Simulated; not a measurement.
# Ga chain started as a strip of triangles: period, moment and channels by functional, part 2 of 4

Aim: how far do the period, the moment and the conductance of the Ga chain started as a strip of triangles depend on the functional, the datasets and spin-orbit coupling, and at what cost?

DFT PBE, plane waves, PAW; relaxation of a chain's period (the session's first sound run).

So far. Step 2 (The relaxed wire, level PBE, cutoff 420 eV): The cell's length comes to 2.503 Å with no moment.

## (3) The wire at its relaxed period, level PBE, cutoff 420 eV

This step: DFT PBE, plane waves, PAW; channels and complex bands of a perfect chain.

At the relaxed period the Bloch states of the perfect chain are found at each energy: those that move forward count the open channels, and those that decay describe how a disturbance dies away inside the wire itself. An energy step of 0.035 eV is under the 0.039 eV that the program asks for its thermal average at 300 K.

input.yaml

```yaml
crystal:
  lattice:
    - [9.0, 0.0, 0.0]
    - [0.0, 7.5, 0.0]
    - [0.0, 0.0, 2.5029836575]
  atoms:
    - { symbol: Ga, position: [0.363432274, 0.5, 0.0] }
    - { symbol: Ga, position: [0.636567726, 0.5, 0.5] }
kpoints:
  mp_grid: { grid: [1, 1, 32] }
  band_path: { path: ["Γ", Z], npoints: 60 }
scf:
  occupations: { method: fermi_dirac, width: 0.05 }
hamiltonian:
  xc: pbe
output:
  transmission:
    e_range: [-2, 2]
    de: 0.035
    kmesh: [1, 1]
    reduced_basis: true
    leads: [[0, 0]]
  dos: { projected: true, e_range: [-6, 4] }
  write_potential: true
  write_density: true
  volumetric_format: npy
  elf: true
```

On the command line:

```bash
$ dft run input.yaml --threads 4 --pin off --max-ram 8192MiB --backend cpu --events-out ev --progress --plain --runs-dir out
```

Numbers of over 12 decimals in the logs are rounded to 6 here.

Log:

```text
[...]
Crystal: 2 atoms, lattice volume = 168.951 Å³
Basis set: ecut = 420 eV, 3311 PW (Γ)
Bands: 17, of which v1, the nominal top of the filled ones, is band 13 counted from 1 (12 counted from 0)
Symmetry: 8 space group operations
[...]
k-points: 17 of 32
[...]
SCF iter   1: F=—  HF=-7564.674567 eV  |F-HF|=—  |Δ(HF+E_count)|=         —  Δρ=1.92e-3  dr2=9.65e-3  ethr=1.77e-3  ⟨swp⟩=5.8  Hψ=1405  notcnv=0
[...]
SCF iter   7: F=-7564.675158 eV  HF=-7564.675158 eV  |F-HF|=2.73e-12  |Δ(HF+E_count)|=   2.41e-7  Δρ=9.26e-7  dr2=2.66e-9  ethr=3.85e-10  ⟨swp⟩=4.8  Hψ=1013  notcnv=0
SCF 1 converged in 7 iterations: F = -7564.675158 eV  dr2 = 2.66e-9
[...]
NSCF: frozen V_eff on 61 k-points
transmission: 4 of 24 steps passed
transmission: 8 of 24 steps passed
[...]
transmission: 24 of 24 steps passed
WARN: The output density's exchange-correlation potential varies sharply where the density is thin. Do not read a vacuum level from v_tot or v_xc, or from such a field of the output density. On a cell that repeats whose density bears no net charge and no dipole along the vacuum's axis use v_es (v_loc + v_h of the components); under efield.dipole_correction with no amplitude use v_es + v_field, which holds any externa [...]
SCF converged after 7 iterations
Free energy (F): -7564.675158 eV
[...]
Internal energy: -7564.664703 eV  (E = F + TS)
E sigma→0 (E₀):  -7564.669931 eV
Entropy (-TS):   -0.010455 eV (-5.228 meV/atom)
Fermi energy:    -1.115628 eV
[...]
--- Band table (eV; the first three rows and the last of 17) ---
  k-point 0: bands = [... 9 lower, -15.6658, -9.9470, -6.9856, -2.2446, -2.2386, 0.0936, 2.0135, 2.9067]
  k-point 1: bands = [... 9 lower, -15.6694, -9.9244, -6.9640, -2.2191, -2.2123, 0.1186, 2.0365, 2.9290]
  k-point 2: bands = [... 9 lower, -15.6801, -9.8566, -6.8990, -2.1427, -2.1336, 0.1935, 2.1054, 2.9957]
  k-point 16: bands = [... 9 lower, -15.5891, -3.8054, -3.8054, -1.0098, -1.0098, 3.5137, 3.5137, 3.9736]
--- Transmission ---
  basis      : 595 plane waves across, 4 finite elements along
  points     : 1, standing for a mesh of 1 x 1
  filling    : by the input's occupations and mesh, since the crystals that have channels conduct as metals do. If one of these is a semiconductor, that mesh has misplaced its level
  energies   : 115 from -2.000000 to 1.990000 eV about the Fermi level, 0.035000 eV apart; the leads are filled to 0.000000 eV, and channels, transmission and decay are at -0.005000 eV
  crystal 0  : Ga2, at the sites [0, 0], period 2.5030 Å: whole cells are its period
    offset         : up to 0.0000 Å between an atom of the period and one for which it stands
    filled         : 25.8 meV over the level at which it is neutral
    channels       : 4.000000e0 a spin
    conductance    : 4.5915e14 S/m² at 300 K; may be off by some 0.0 % by where its bands' edges are placed, 0.0 % from the distance to neutral
```

Wall time 2.9 min (4 threads of AMD EPYC 7R43, shared host); peak memory 0.83 GiB.

In the SCF lines HF is the Harris–Foulkes energy and dr2 the Hartree energy of the density residual, in eV; the loop may stop once dr2 is under the threshold and the program's other checks hold. Hψ counts applications of the Hamiltonian.

Numbers from this step:

```yaml
energy_at_zero_smearing: -7564.6699 eV
channels_at_the_energy_nearest_the_fermi_level_one_spin: 4
conductance_of_the_lead_as_this_run_defines_it: 4.000 G₀
band_gap: 0 eV
```

Table of open channels of the lead, one spin by energy, zero at the Fermi level:

| energy (eV) | open channels of the lead, one spin |
| --- | --- |
| -2.00 | 2 |
| -1.90 | 2 |
| -1.79 | 2 |
| -1.69 | 2 |
| -1.58 | 2 |
| -1.48 | 2 |
| -1.37 | 0 |
| -1.23 | 0 |
| -1.12 | 1 |
| -1.02 | 2 |
| -0.92 | 4 |
| -0.81 | 4 |
| -0.70 | 4 |
| -0.60 | 4 |
| -0.49 | 4 |
| -0.39 | 4 |
| -0.28 | 4 |
| -0.18 | 4 |
| -0.07 | 4 |
| -0.01 | 4 |
| 0.07 | 4 |
| 0.17 | 4 |
| 0.28 | 4 |
| 0.38 | 4 |
| 0.48 | 4 |
| 0.59 | 4 |
| 0.69 | 4 |
| 0.80 | 4 |
| 0.91 | 4 |
| 1.01 | 4 |
| 1.11 | 4 |
| 1.22 | 5 |
| 1.36 | 5 |
| 1.47 | 5 |
| 1.57 | 5 |
| 1.68 | 5 |
| 1.78 | 5 |
| 1.89 | 5 |
| 1.99 | 5 |

The slowest values at each energy, most degenerate partners merged, listed up to 1.5 1/Å. The Im kz of the slowest decaying states by energy, zero at the Fermi level:

| energy (eV) | decay 1 (Å⁻¹) | decay 2 (Å⁻¹) | decay 3 (Å⁻¹) | decay 4 (Å⁻¹) |
| --- | --- | --- | --- | --- |
| -2.0000 | 0.450 | 0.455 | 0.861 | 1.17 |
| -1.7550 | 0.382 | 0.387 | 0.830 | 1.14 |
| -1.5100 | 0.300 | 0.302 | 0.797 | 1.12 |
| -1.2650 | 0.0242 | 0.181 | 0.182 | 0.762 |
| -0.9850 | 0.0128 | 0.720 | 1.05 | 1.15 |
| -0.7400 | 0.680 | 1.02 | 1.12 | 1.16 |
| -0.4950 | 0.637 | 0.985 | 1.09 | 1.13 |
| -0.2500 | 0.591 | 0.951 | 1.06 | 1.11 |
| -0.0050 | 0.540 | 0.916 | 1.03 | 1.08 |
| 0.2400 | 0.484 | 0.880 | 1.00 | 1.05 |
| 0.4850 | 0.419 | 0.841 | 0.972 | 1.02 |
| 0.7650 | 0.329 | 0.796 | 0.934 | 0.982 |
| 1.0100 | 0.221 | 0.753 | 0.899 | 0.950 |
| 1.2550 | 0.708 | 0.862 | 0.916 | 1.02 |
| 1.5000 | 0.660 | 0.824 | 0.881 | 0.987 |
| 1.7450 | 0.609 | 0.784 | 0.845 | 0.954 |

The electronic bands at the labelled points (eV, zero at the Fermi level):

| point | band 11 | band 12 | band 13 | band 14 | band 15 | band 16 | band 17 |
| --- | --- | --- | --- | --- | --- | --- | --- |
| Γ | -8.83 | -5.87 | -1.13 | -1.12 | 1.21 | 3.13 | 4.02 |
| halfway | -7.35 | -4.45 | 0.47 | 0.52 | 2.76 | 4.59 | 5.04 |
| Z | -2.69 | -2.69 | 0.11 | 0.11 | 4.63 | 4.63 | 5.09 |

The electronic bands as a text plot (rows in eV, shown from -8.0 to 4.0 only):

```
    3.8 |              ********         **  ****  *     *****
    3.3 |**************                *****       *******
    2.8 |                          ****     *       ***
    2.3 |                    ******          **  ***  ***
    1.8 |             *******                ****        **
    1.3 |*************                   ****    **        **
    0.8 |                            ****          *         **
    0.3 |                       *****               **         **
   -0.2 |                 *******                     **      ***
   -0.7 |        *********                              ******
   -1.2 |********                                         *
   -1.7 |                                             **** ***
   -2.2 |                                          ***        ***
   -2.7 |                                        **             *
   -3.2 |                                    ****             **
   -3.7 |                                ****              ***
   -4.2 |                            ****               ***
   -4.7 |                      ******                ***
   -5.2 |              ********                    **
   -5.7 |**************                         ***
   -6.2 |                                   ****
   -6.7 |                               ****
   -7.2 |                           ****
   -7.7 |                     ******
         Γ                                                      Z
```

ELF in the ca plane at fractional y = 0.500, with atoms of Ga within 0.2 Å of it. It is the smooth field of the valence electrons, not physical close to the nuclei.

Ten even steps from '0' (0.00) to '9' (0.60), each cell a mean:
```
0000000000000
1111111111111
2233444444332
4456778877654
7788999999887
9998776677899
9976544445679
9765310013567
8653204402356
8654311113456
7765443344567
6666655556666
4455666666554
2234567765432
2013557755310
3013568865310
2345679976543
5566899998665
8889988889988
9988765567889
6655433334556
3222211112222
0000000000000
0000000000000
```
Columns run along c (2.5 Å), rows up along a (9.0 Å). Atoms in or near the plane, at fractional coordinates: Ga at (0.00, 0.36), Ga at (0.50, 0.64).

Valence density in the ca plane at fractional y = 0.500, with atoms of Ga within 0.2 Å of it. It is the smooth field of the valence electrons, not physical close to the nuclei.

Ten steps, logarithmic in the rise over the least value, from '0' (0 e/Å³) to '9' (42 e/Å³), each cell a mean:
```
0000000000000
0000000000000
0000000000000
0000000000000
0000000000000
0000000000000
0011122221110
1112367763211
1112589985211
1112357753211
0111122221111
0001111111100
1111100001111
5432111111234
9863211112368
9863211112368
4432111111234
1111000000111
0000000000000
0000000000000
0000000000000
0000000000000
0000000000000
0000000000000
```
Columns run along c (2.5 Å), rows up along a (9.0 Å). Atoms in or near the plane, at fractional coordinates: Ga at (0.00, 0.36), Ga at (0.50, 0.64).

Electrostatic potential energy in the ca plane at fractional y = 0.500, with atoms of Ga within 0.2 Å of it. With pseudopotentials it is smooth inside the atoms' cores, unlike the true potential.

Ten even steps from '_' (-24 eV) to '@' (3 eV), each cell a mean:
```
@@@@@@@@@@@@@@@@@@@@@@@@@@
@@@@@@@@@@@@@@@@@@@@@@@@@@
@@@@@@@@@@@@@@@@@@@@@@@@@@
@@@@@@@@@@@@@@@@@@@@@@@@@@
@@@@@@@@@@@@@@@@@@@@@@@@@@
@@@@%%%%####****####%%%%@@
%%%%##++--::....::--++##%%
##**==..____________..==**
##**--________________--**
##**==..____________..==**
%%####++--::....::--++####
############****##########
====++**####%%%%####**++==
______::==**####**==::____
________..++****++..______
________..++####++..______
______::==########==::____
====++**##%%%%%%%%##**++==
%%%%%%%%@@@@@@@@@@@@%%%%%%
@@@@@@@@@@@@@@@@@@@@@@@@@@
@@@@@@@@@@@@@@@@@@@@@@@@@@
@@@@@@@@@@@@@@@@@@@@@@@@@@
@@@@@@@@@@@@@@@@@@@@@@@@@@
@@@@@@@@@@@@@@@@@@@@@@@@@@
```
Columns run along c (2.5 Å; values clipped at the 3rd and 97th percentile), rows up along a (9.0 Å). Atoms in or near the plane, at fractional coordinates: Ga at (0.00, 0.36), Ga at (0.50, 0.64).

By hand: the program gives 4.5915 × 10^14 S/m² over the cell's cross-section of 67.50 Å² = 6.750 × 10^-19 m², so one cell conducts 3.099 × 10^-4 S. Divided by G0 = 2e²/h = 7.748 × 10^-5 S this is 4.00 G0, a resistance of 3.23 kΩ.

At the computed energy nearest the Fermi level there are 4 channels a spin, and the thermal average gives 4.00 G₀.

## (4) Relaxing the period

This step: DFT RPBE, plane waves, PAW; relaxation of a chain's period.

The relaxation is repeated under another functional. RPBE strengthens the exchange enhancement and tends to longer, weaker bonds than PBE.

input.yaml

```yaml
crystal:
  lattice:
    - [9.0, 0.0, 0.0]
    - [0.0, 7.5, 0.0]
    - [0.0, 0.0, 2.38754]
  atoms:
    - { symbol: Ga, position: [0.386675556, 0.5, 0.0], spin: 0.5 }
    - { symbol: Ga, position: [0.613324444, 0.5, 0.5], spin: 0.5 }
magnetization:
  spin_polarized: true
kpoints:
  mp_grid: { grid: [1, 1, 34] }
scf:
  occupations: { method: fermi_dirac, width: 0.05 }
hamiltonian:
  xc: rpbe
relax:
  cell: { fix: [a, b, alpha, beta, gamma] }
  max_steps: 60
```

Log:

```text
[...]
Crystal: 2 atoms, lattice volume = 161.159 Å³
Basis set: ecut = 420 eV, 3097 PW (Γ), exchange–correlation on 128×108×32 points (8 copies of the dense FFT grid, shifted against one another)
Bands: 18, of which v1, the nominal top of the filled ones, is band 13 counted from 1 (12 counted from 0)
Symmetry: 8 space group operations
[...]
-0.000000       0.000000      -0.003796
  P = ⅓ Tr σ = -0.0614 GPa (-0.614 kbar)
--- Relaxed structure (6 steps of the walk, 6 accepted, 1 SCFs on fresh bases) ---
[...]
cell:  # Å, volume = 173.1111 Å³
    - [9.0, 0.0, 0.0]
    - [0.0, 7.5, 0.0]
    - [0.0, 0.0, 2.564609]
  atoms:
    - { symbol: Ga, position: [0.358729, 0.500000, 0.0] }
    - { symbol: Ga, position: [0.641271, 0.500000, 0.5] }
[key lines of the parts left out:]
SCF converged after 16 iterations
Magnetization: 0.0000 μB (13.0000 up, 13.0000 down)
Free energy (F): -7576.095126 eV
Fermi energy:    -1.075041 eV
```

It took 62 s on 4 threads; peak memory 0.5 GiB; 1.7 min of CPU time.

Relaxation path:

| step | energy less that of the first step (eV) | largest force component (eV/Å) | pressure (GPa) | volume (Å³) |
| --- | --- | --- | --- | --- |
| 1 | 0.0000 | 2.9133 | 3.24 | 161.16 |
| 2 | -0.3867 | 1.2893 | 1.68 | 163.53 |
| 3 | -0.5572 | 0.5703 | 0.88 | 167.00 |
| 4 | -0.6123 | 0.1250 | 0.09 | 171.15 |
| 5 | -0.6156 | 0.0744 | 0.04 | 171.84 |
| 6 | -0.6176 | 0.0079 | -0.06 | 173.11 |
| 7* | -0.6183 | 0.0081 | -0.06 | 173.11 |

Relaxation steps marked * repeat the geometry before them on a plane-wave basis chosen anew for their cell, so energy and pressure can jump there.

Forces are held to the 8 operations that the run works with; a distortion that breaks them can't arise in this run.

| cell as run | before | after | change |
| --- | --- | --- | --- |
| c (Å) | 2.388 | 2.565 | +7.4 % |

The atoms that moved most (Å, along periodic axes as changes of fractional coordinates times the final cell, across vacuum about the mean position):

| atom | dx | dy | dz | length |
| --- | --- | --- | --- | --- |
| Ga1 | -0.252 | 0.000 | 0.000 | 0.252 |
| Ga2 | 0.252 | 0.000 | 0.000 | 0.252 |

The relaxed structure:

```cif
data_structure
_symmetry_space_group_name_H-M 'P 1'
_symmetry_Int_Tables_number 1
_cell_length_a 9.0000
_cell_length_b 7.5000
_cell_length_c 2.5646
_cell_angle_alpha 90.000
_cell_angle_beta 90.000
_cell_angle_gamma 90.000
_cell_volume 173.11
loop_
_atom_site_label
_atom_site_type_symbol
_atom_site_fract_x
_atom_site_fract_y
_atom_site_fract_z
_atom_site_occupancy
Ga1 Ga 0.35873 0.50000 0.00000 1
Ga2 Ga 0.64127 0.50000 0.50000 1
```

The cell's length comes to 2.565 Å, +2.5 % against the first run, with no moment.

## (5) Bands of the perfect wire, level RPBE, cutoff 420 eV

This step: DFT RPBE, plane waves, PAW; channels and complex bands of a perfect chain.

The channels are counted again under RPBE, at the period that it gave.

input.yaml

```yaml
crystal:
  lattice:
    - [9.0, 0.0, 0.0]
    - [0.0, 7.5, 0.0]
    - [0.0, 0.0, 2.5646092978]
  atoms:
    - { symbol: Ga, position: [0.358728886, 0.5, 0.0] }
    - { symbol: Ga, position: [0.641271114, 0.5, 0.5] }
kpoints:
  mp_grid: { grid: [1, 1, 32] }
  band_path: { path: ["Γ", Z], npoints: 60 }
scf:
  occupations: { method: fermi_dirac, width: 0.05 }
hamiltonian:
  xc: rpbe
output:
  transmission:
    e_range: [-2, 2]
    de: 0.035
    kmesh: [1, 1]
    reduced_basis: true
    leads: [[0, 0]]
  dos: { projected: true, e_range: [-6, 4] }
```

Log:

```text
[...]
Crystal: 2 atoms, lattice volume = 173.111 Å³
Basis set: ecut = 420 eV, 3391 PW (Γ)
Bands: 17, of which v1, the nominal top of the filled ones, is band 13 counted from 1 (12 counted from 0)
Symmetry: 8 space group operations
[...]
k-points: 17 of 32
[...]
k-point 16: bands = [... 9 lower, -15.4935, -3.6440, -3.6440, -1.1390, -1.1390, 3.4324, 3.4324, 3.7937]
--- Transmission ---
  basis      : 595 plane waves across, 4 finite elements along
  points     : 1, standing for a mesh of 1 x 1
[...]
crystal 0  : Ga2, at the sites [0, 0], period 2.5646 Å: whole cells are its period
[...]
filled         : 52.1 meV under the level at which it is neutral
    channels       : 4.000000e0 a spin
[...]
[key lines of the parts left out:]
SCF converged after 7 iterations
Free energy (F): -7576.089081 eV
Fermi energy:    -1.099415 eV
```

It took 2.6 min on 4 threads; peak memory 0.82 GiB.

At the computed energy nearest the Fermi level there are 4 channels a spin, and the thermal average gives 4.00 G₀.

## (6) The relaxed wire

This step: DFT PBEsol, plane waves, PAW; relaxation of a chain's period.

The relaxation is repeated under another functional. PBEsol weakens PBE's gradient terms and usually lands between LDA and PBE.

input.yaml

```yaml
crystal:
  lattice:
    - [9.0, 0.0, 0.0]
    - [0.0, 7.5, 0.0]
    - [0.0, 0.0, 2.38754]
  atoms:
    - { symbol: Ga, position: [0.386675556, 0.5, 0.0], spin: 0.5 }
    - { symbol: Ga, position: [0.613324444, 0.5, 0.5], spin: 0.5 }
magnetization:
  spin_polarized: true
kpoints:
  mp_grid: { grid: [1, 1, 34] }
scf:
  occupations: { method: fermi_dirac, width: 0.05 }
hamiltonian:
  xc: pbesol
relax:
  cell: { fix: [a, b, alpha, beta, gamma] }
  max_steps: 60
```

Log:

```text
[...]
Crystal: 2 atoms, lattice volume = 161.159 Å³
Basis set: ecut = 420 eV, 3097 PW (Γ), exchange–correlation on 128×108×32 points (8 copies of the dense FFT grid, shifted against one another)
Bands: 18, of which v1, the nominal top of the filled ones, is band 13 counted from 1 (12 counted from 0)
Symmetry: 8 space group operations
[...]
0.000000       0.228084       0.000000
        0.000000       0.000000       0.013090
  P = ⅓ Tr σ = -0.0630 GPa (-0.630 kbar)
--- Relaxed structure (6 steps of the walk, 6 accepted, 1 SCFs on fresh bases) ---
[...]
cell:  # Å, volume = 162.1901 Å³
    - [9.0, 0.0, 0.0]
    - [0.0, 7.5, 0.0]
    - [0.0, 0.0, 2.402817]
  atoms:
    - { symbol: Ga, position: [0.363924, 0.5, 0.0] }
    - { symbol: Ga, position: [0.636076, 0.5, 0.5] }
[key lines of the parts left out:]
SCF converged after 13 iterations
Magnetization: 0.0000 μB (13.0000 up, 13.0000 down)
Free energy (F): -7484.728263 eV
Fermi energy:    -1.046164 eV
```

The job ended after 56 s (4 threads; peak memory 0.51 GiB).

The steps of the relaxation:

| step | energy less that of the first step (eV) | largest force component (eV/Å) | pressure (GPa) | volume (Å³) |
| --- | --- | --- | --- | --- |
| 1 | 0.0000 | 2.4082 | 2.24 | 161.16 |
| 2 | -0.2492 | 1.0580 | 1.02 | 161.65 |
| 3 | -0.3404 | 0.5722 | 0.49 | 162.09 |
| 4 | -0.3839 | 0.0466 | -0.02 | 162.16 |
| 5 | -0.3842 | 0.0003 | -0.06 | 162.17 |
| 6 | -0.3842 | 0.0001 | -0.06 | 162.19 |
| 7* | -0.3842 | 0.0001 | -0.06 | 162.19 |

Relaxation steps marked * repeat the geometry before them on a plane-wave basis chosen anew for their cell, so energy and pressure can jump there.

The run keeps the 8 symmetry operations that it works with, so distortions that break them were not tested.

| cell as run | before | after | change |
| --- | --- | --- | --- |
| c (Å) | 2.388 | 2.403 | +0.6 % |

The atoms that moved most (Å, along periodic axes as changes of fractional coordinates times the final cell, across vacuum about the mean position):

| atom | dx | dy | dz | length |
| --- | --- | --- | --- | --- |
| Ga1 | -0.205 | 0.000 | 0.000 | 0.205 |
| Ga2 | 0.205 | 0.000 | 0.000 | 0.205 |

Final coordinates:

```cif
data_structure
_symmetry_space_group_name_H-M 'P 1'
_symmetry_Int_Tables_number 1
_cell_length_a 9.0000
_cell_length_b 7.5000
_cell_length_c 2.4028
_cell_angle_alpha 90.000
_cell_angle_beta 90.000
_cell_angle_gamma 90.000
_cell_volume 162.19
loop_
_atom_site_label
_atom_site_type_symbol
_atom_site_fract_x
_atom_site_fract_y
_atom_site_fract_z
_atom_site_occupancy
Ga1 Ga 0.36392 0.50000 0.00000 1
Ga2 Ga 0.63608 0.50000 0.50000 1
```

The cell's length comes to 2.403 Å, -4.0 % against the first run, with no moment.

The cell grew by 0.6 % in its periodic edges. First to last step the energy falls by 0.384 eV, across changes of basis; the largest move, 0.20 Å, is that of Ga1 and 1 other atom alike.

(Continued in part 3 of 4.)

[Logs are printed without paths, hosts, clocks, repeated set-up lines and the standing remarks that a program may print on its own settings, such as how far it seeks lower states.]

[Hosts, paths, dates, database ids (printed as entryN), source tags and the programs' standing remarks are cut or masked in the printed files.]
